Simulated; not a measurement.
# Simulated STM of Ag(110)-(3x1)-Mn surface alloy, part 3 of 4

Wanted: filled- and empty-state images of Ag(110)-(3x1)-Mn surface alloy.

Plane-wave DFT, LDA, built-in PAW (the session's first sound run).

So far, work function, upper face (eV): step 2 (relaxation) 4.42.

## (3) Images and spectra (continued)

Level of this step: plane-wave DFT, LDA, built-in PAW; Tersoff-Hamann images.

Projected DOS per atom over height of the atomic layer and energy from the Fermi level. Layers: Ag3 Ag3 Ag3 Ag3 MnAg2 from below.

Ten even steps from '0' (0.06 states/eV) to '9' (4.79 states/eV), each cell a mean:
```
00000
00000
00000
00000
00000
00000
00001
00003
00002
00000
00000
00000
00000
00000
00000
00005
33322
98555
95656
83445
76554
57574
```
Columns: height of the atomic layer (Å) from 8.5 to 13.9 (not evenly spaced); rows upwards: energy from the Fermi level (eV) from -4.97 to 3.92.

Site moment by atom:

```csv
atom,site moment (μB)
Ag1,0.00
Ag2,0.00
Ag3,0.00
Ag4,-0.01
Ag5,0.00
Ag6,0.00
Ag7,0.00
Ag8,0.00
Ag9,0.03
Ag10,0.00
Ag11,0.03
Ag12,0.03
Ag13,0.01
Ag14,0.01
Mn15,4.02
```

Spin density in the cb plane at fractional x = 0.000, with atoms of Ag and Mn within 0.2 Å of it.

Ten even steps from '0' (0.0 e/Å³) to '9' (6.0 e/Å³), each cell a mean:
```
00000000000000000000000000000000000000000000
00000000000000000000000000000000000000000000
00000000000000000000000000000000000000000000
00000000000000000000000000000000000000000000
00000000000000000000000000000000000000000000
00000000000000000000000110000000000000000000
00000000000000000000001551000000000000000000
00000000000000000000003992000000000000000000
00000000000000000000001441000000000000000000
00000000000000000000000000000000000000000000
00000000000000000000000000000000000000000000
00000000000000000000000000000000000000000000
00000000000000000000000000000000000000000000
00000000000000000000000000000000000000000000
00000000000000000000000000000000000000000000
00000000000000000000000000000000000000000000
00000000000000000000000000000000000000000000
00000000000000000000000000000000000000000000
00000000000000000000000000000000000000000000
00000000000000000000000000000000000000000000
00000000000000000000000000000000000000000000
00000000000000000000000000000000000000000000
00000000000000000000000000000000000000000000
```
Columns run along c (16.0 Å, from fractional 0.23 to 0.92 of the cell), rows up along b (8.7 Å). Atoms in or near the plane, at fractional coordinates: Ag at (0.37, 0.00), Ag at (0.37, 0.33), Ag at (0.37, 0.67), Ag at (0.49, 0.00), Ag at (0.49, 0.33), Ag at (0.49, 0.67), Ag at (0.60, 0.00), Ag at (0.60, 0.34), Mn at (0.60, 0.67).

Band density in the cb plane at fractional x = 0.000, with atoms of Ag and Mn within 0.2 Å of it.

Values in units of 1e-3 Å⁻³, 12 rows by 16 columns, each cell a mean:
```
0.0 0.1 0.5 0.9 0.2 0.6 0.8 0.2 0.8 0.6 0.2 0.0 0.0 0.0 0.0 0.0
0.0 0.1 0.4 0.4 0.3 0.2 0.2 0.3 0.4 0.4 0.1 0.0 0.0 0.0 0.0 0.0
0.0 0.1 0.4 0.4 0.3 0.2 0.2 0.5 0.9 0.5 0.1 0.0 0.0 0.0 0.0 0.0
0.0 0.1 0.3 1.1 0.3 0.8 1.3 0.7 7.6 2.1 0.2 0.0 0.0 0.0 0.0 0.0
0.0 0.1 0.3 0.7 0.3 0.6 0.8 0.6 4.7 1.4 0.2 0.0 0.0 0.0 0.0 0.0
0.0 0.1 0.4 0.5 0.3 0.3 0.2 0.4 0.8 0.4 0.1 0.0 0.0 0.0 0.0 0.0
0.0 0.1 0.4 0.3 0.3 0.2 0.2 0.2 0.3 0.4 0.1 0.0 0.0 0.0 0.0 0.0
0.0 0.2 0.6 1.3 0.2 0.8 1.2 0.2 1.1 0.7 0.2 0.0 0.0 0.0 0.0 0.0
0.0 0.2 0.5 0.8 0.2 0.7 0.8 0.2 0.8 0.5 0.2 0.0 0.0 0.0 0.0 0.0
0.0 0.1 0.5 0.4 0.2 0.3 0.3 0.3 0.5 0.5 0.2 0.0 0.0 0.0 0.0 0.0
0.0 0.1 0.5 0.4 0.2 0.3 0.3 0.3 0.4 0.5 0.2 0.0 0.0 0.0 0.0 0.0
0.0 0.2 0.5 1.3 0.2 0.9 1.2 0.2 1.1 0.6 0.2 0.0 0.0 0.0 0.0 0.0
```
Columns run along c (16.0 Å, from fractional 0.23 to 0.92 of the cell), rows up along b (8.7 Å). Atoms in or near the plane, at fractional coordinates: Ag at (0.37, 0.00), Ag at (0.37, 0.33), Ag at (0.37, 0.67), Ag at (0.49, 0.00), Ag at (0.49, 0.33), Ag at (0.49, 0.67), Ag at (0.60, 0.00), Ag at (0.60, 0.34), Mn at (0.60, 0.67).

Band density in the cb plane at fractional x = 0.000, with atoms of Ag and Mn within 0.2 Å of it.

Values in Å⁻³, 12 rows by 16 columns, each cell a mean:
```
0.00 0.00 0.01 0.01 0.00 0.01 0.01 0.00 0.02 0.01 0.00 0.00 0.00 0.00 0.00 0.00
0.00 0.00 0.00 0.01 0.00 0.01 0.01 0.00 0.01 0.01 0.00 0.00 0.00 0.00 0.00 0.00
0.00 0.00 0.00 0.01 0.00 0.01 0.01 0.01 0.01 0.01 0.00 0.00 0.00 0.00 0.00 0.00
0.00 0.00 0.01 0.02 0.00 0.01 0.02 0.01 0.12 0.03 0.00 0.00 0.00 0.00 0.00 0.00
0.00 0.00 0.01 0.01 0.00 0.01 0.01 0.01 0.07 0.02 0.00 0.00 0.00 0.00 0.00 0.00
0.00 0.00 0.00 0.01 0.00 0.01 0.01 0.01 0.01 0.01 0.00 0.00 0.00 0.00 0.00 0.00
0.00 0.00 0.01 0.01 0.00 0.00 0.01 0.00 0.01 0.01 0.00 0.00 0.00 0.00 0.00 0.00
0.00 0.00 0.01 0.02 0.00 0.01 0.02 0.00 0.02 0.01 0.00 0.00 0.00 0.00 0.00 0.00
0.00 0.00 0.01 0.01 0.00 0.01 0.01 0.00 0.01 0.01 0.00 0.00 0.00 0.00 0.00 0.00
0.00 0.00 0.01 0.01 0.00 0.01 0.01 0.00 0.01 0.01 0.00 0.00 0.00 0.00 0.00 0.00
0.00 0.00 0.01 0.01 0.00 0.01 0.01 0.00 0.01 0.01 0.00 0.00 0.00 0.00 0.00 0.00
0.00 0.00 0.01 0.02 0.00 0.01 0.02 0.00 0.02 0.01 0.00 0.00 0.00 0.00 0.00 0.00
```
Columns run along c (16.0 Å, from fractional 0.23 to 0.92 of the cell), rows up along b (8.7 Å). Atoms in or near the plane, at fractional coordinates: Ag at (0.37, 0.00), Ag at (0.37, 0.33), Ag at (0.37, 0.67), Ag at (0.49, 0.00), Ag at (0.49, 0.33), Ag at (0.49, 0.67), Ag at (0.60, 0.00), Ag at (0.60, 0.34), Mn at (0.60, 0.67).

By hand: a state at energy E under a flat barrier decays with κ = 0.512 √(barrier in eV) Å⁻¹. For the window at +0.05 V the mean barrier is 4.42 − (+0.03) = 4.40 eV, so κ = 1.07 Å⁻¹ for states at the zone centre; the fit gives 1.24 Å⁻¹. It is larger, as for states with momentum along the surface, which decay faster.

Over the biases and setpoints the corrugation runs from 0.22 to 0.89 Å.

## (4) The same run with other settings

A run with a changed input: it repeats the earlier run that gave the images with kpoints.mp_grid.grid from [14, 8, 1] to [4, 2, 1]; its output block differs too.

The input, input.yaml:

```yaml
crystal:
  lattice:
    - [4.09, 0.0, 0.0]
    - [0.0, 8.6762002052, 0.0]
    - [0.0, 0.0, 23.0841334701]
  atoms:
    - { symbol: Ag, position: [0.0, 1.7e-09, 0.3682182834] }
    - { symbol: Ag, position: [0.0, 0.3333333317, 0.3682182834] }
    - { symbol: Ag, position: [0.0, 0.6666666667, 0.3682182834] }
    - { symbol: Ag, position: [0.5, 0.1666666667, 0.4308601568] }
    - { symbol: Ag, position: [0.5, 0.5000000017, 0.4308601568] }
    - { symbol: Ag, position: [0.5, 0.8333333317, 0.4308601568] }
    - { symbol: Ag, position: [0.0, 0.0002923026, 0.4874721495] }
    - { symbol: Ag, position: [0.0, 0.3330410307, 0.4874721495] }
    - { symbol: Ag, position: [0.0, 0.6666666667, 0.4873269544] }
    - { symbol: Ag, position: [0.5, 0.1666666667, 0.5524414659] }
    - { symbol: Ag, position: [0.5, 0.5026820927, 0.5534117591] }
    - { symbol: Ag, position: [0.5, 0.8306512406, 0.5534117591] }
    - { symbol: Ag, position: [0.0, -0.002113753, 0.6041946418] }
    - { symbol: Ag, position: [0.0, 0.3354470863, 0.6041946418] }
    - { symbol: Mn, position: [0.0, 0.6666666667, 0.6001775929], spin: 3.5 }
magnetization:
  spin_polarized: true
kpoints:
  mp_grid: { grid: [4, 2, 1] }
hamiltonian:
  xc: lda
scf:
  occupations: { method: fermi_dirac, width: 0.05 }
  convergence: { dr2_threshold: 1.0e-09 }
  n_extra_bands: 30
efield:
  axis: 3
  dipole_correction: true
  ramp_position: 0.97
  ramp_width: 0.06
output:
  band_densities: [{ e_range: [-0.4, 0] }, { e_range: [0, 0.4] }]
  write_potential: true
  write_density: true
  volumetric_format: npy
```

The run is started by

```
$ dft run input.yaml --threads 8 --pin off --max-ram 12288MiB --backend cpu --events-out ev --progress --plain --runs-dir out
```

Numbers of over 12 decimals in the logs are rounded to 6 here.

The program printed:

```text
[...]
Crystal: 15 atoms, lattice volume = 819.156 Å³
Basis set: ecut = 420 eV, 15993 PW (Γ)
Bands: 171, of which v1, the nominal top of the filled ones, is band 141 counted from 1 (140 counted from 0)
Symmetry: 4 space group operations
k-points: 6 of 8
[...]
Starting moments: Σ|m| = 3.5 μB on 1 of 15 sites
[...]
SCF iter   1: F=—  HF=-108252.404855 eV  |F-HF|=—  |Δ(HF+E_count)|=         —  Δρ=2.62e-2 (↑2.62e-2 ↓2.44e-2)  dr2=1.96e1  dr2_m=1.03e0  M=4.664 μB ∫|m|=4.759 μB  β_m=0.90  ethr=3.10e-3  p=-0.000 e·Å  D=-1.96e-7 V/Å  ΔV_dip=0.00 eV  dr2_dipole=1.71e-1  V_vac-E_F(+/−)=5.05/5.05 eV  ⟨swp⟩=6.9  Hψ=8306  notcnv=0  defer=77
[...]
SCF iter  15: F=-108247.608665 eV  HF=-108247.608665 eV  |F-HF|=2.91e-10  |Δ(HF+E_count)|=   1.88e-8  Δρ=2.25e-8 (↑1.50e-8 ↓2.25e-8)  dr2=1.82e-11  dr2_m=3.02e-13  M=4.650 μB ∫|m|=4.841 μB  ethr=1.00e-12  p=0.018 e·Å  D=4.07e-3 V/Å  ΔV_dip=-0.09 eV  dr2_dipole=1.15e-12  V_vac-E_F(+/−)=4.35/4.44 eV  ⟨swp⟩=2.7  Hψ=5025  notcnv=0
SCF 1 converged in 15 iterations: F = -108247.608665 eV  dr2 = 1.82e-11
[...]
SCF converged after 15 iterations
Magnetization: 4.6501 μB (142.8250 up, 138.1750 down)
Absolute magnetization: 4.8467 μB (∫|ρ↑−ρ↓|, with the PAW one-centre terms)
[...]
Per-site moments (μB) at R_I (Å): [(0.00756242, 1.135560), (0.00756242, 1.135560), (0.0074471, 1.134177), (0.00452227, 1.157722), (0.00637401, 1.164691), (0.00637401, 1.164691), (0.00909413, 1.111489), (0.00909413, 1.111489), (0.040593, 1.074587), (0.00981762, 1.148623), (0.037067, 1.119974), (0.037067, 1.119974), (0.014901, 1.111489), (0.014901, 1.111489), (4.038097, 1.074587)]
Free energy (F): -108247.608665 eV
[...]
Internal energy: -108247.569604 eV  (E = F + TS)
E sigma→0 (E₀):  -108247.589135 eV
Entropy (-TS):   -0.039061 eV (-2.604 meV/atom)
Fermi energy:    2.225962 eV
Dipole field:    D = 0.004070 V/Å  (p = 0.018424 e·Å, saw-weighted, corrected)
Work function:   Φ+ = 4.3460 eV   Φ− = 4.4399 eV
[...]
--- Band table (eV; the first three rows and the last of 12) ---
  k-point 0 ↑: bands = [... 137 lower, -0.2517, -0.0861, 0.0373, 0.0623, 0.7541, 2.3798, 2.4319, 2.9590, ... 26 higher]
  k-point 1 ↑: bands = [... 137 lower, -0.2364, -0.0024, 1.0844, 1.2323, 1.8348, 1.8746, 2.7614, 2.9953, ... 26 higher]
  k-point 2 ↑: bands = [... 137 lower, -0.2144, -0.1706, 0.8693, 0.9007, 1.0661, 1.8329, 3.1807, 3.2634, ... 26 higher]
  k-point 5 ↓: bands = [... 137 lower, 1.7301, 2.2408, 2.3920, 2.7528, 2.8499, 3.0082, 3.1523, 3.2550, ... 26 higher]
--- Band densities, each state counted as filled ---
  window                                       electrons  max residual (eV)  cut levels
  e_range: [-0.4, 0]                 1.125000 + 0.375000             1.0e-6           0
  e_range: [0, 0.4]                  0.750000 + 1.750000             4.0e-6           0
```

Run time: 16 s. Hardware: 8 threads of AMD EPYC 9B45 (Zen 5), shared host; peak memory 4.5 GiB; 1.8 min of CPU time.

```csv
quantity,this run,earlier run,difference
"work function, upper face (eV)",4.346,4.424,-0.078
"work function, lower face (eV)",4.440,4.521,-0.081
dipole along the normal (e·Å),0.01842,0.01890,-4.8e-4
total moment (μB),4.650,4.437,0.21
decay constant at -0.4 V (Å⁻¹),1.142,1.210,-0.067
"corrugation at -0.4 V, setpoint from 2.5 Å (Å)",1.138,0.4492,0.69
"corrugation at -0.4 V, setpoint from 2.5 Å, polarised tip (Å)",1.123,0.4037,0.72
decay constant at +0.4 V (Å⁻¹),1.240,1.201,0.039
"corrugation at +0.4 V, setpoint from 2.5 Å (Å)",0.7845,0.4796,0.30
```

What moves beyond 0.01 in its unit (for the dipole 0.5 % and 5e-5 e·Å, for corrugations under 0.1 Å a tenth of their size): corrugation at -0.4 V, setpoint from 2.5 Å, polarised tip (+0.719 Å), corrugation at -0.4 V, setpoint from 2.5 Å (+0.689 Å), corrugation at +0.4 V, setpoint from 2.5 Å (+0.305 Å), total moment (+0.213 μB) and work function, lower face (-0.0806 eV), among others.

The change shows in the results, which are not taken further.

(Part 3 of 4 ends here.)

[Logs are printed without paths, hosts, clocks, repeated set-up lines and the standing remarks that a program may print on its own settings, such as how far it seeks lower states.]

[Hosts, paths, dates, database ids (printed as entryN), source tags and the programs' standing remarks are cut or masked in the printed files.]
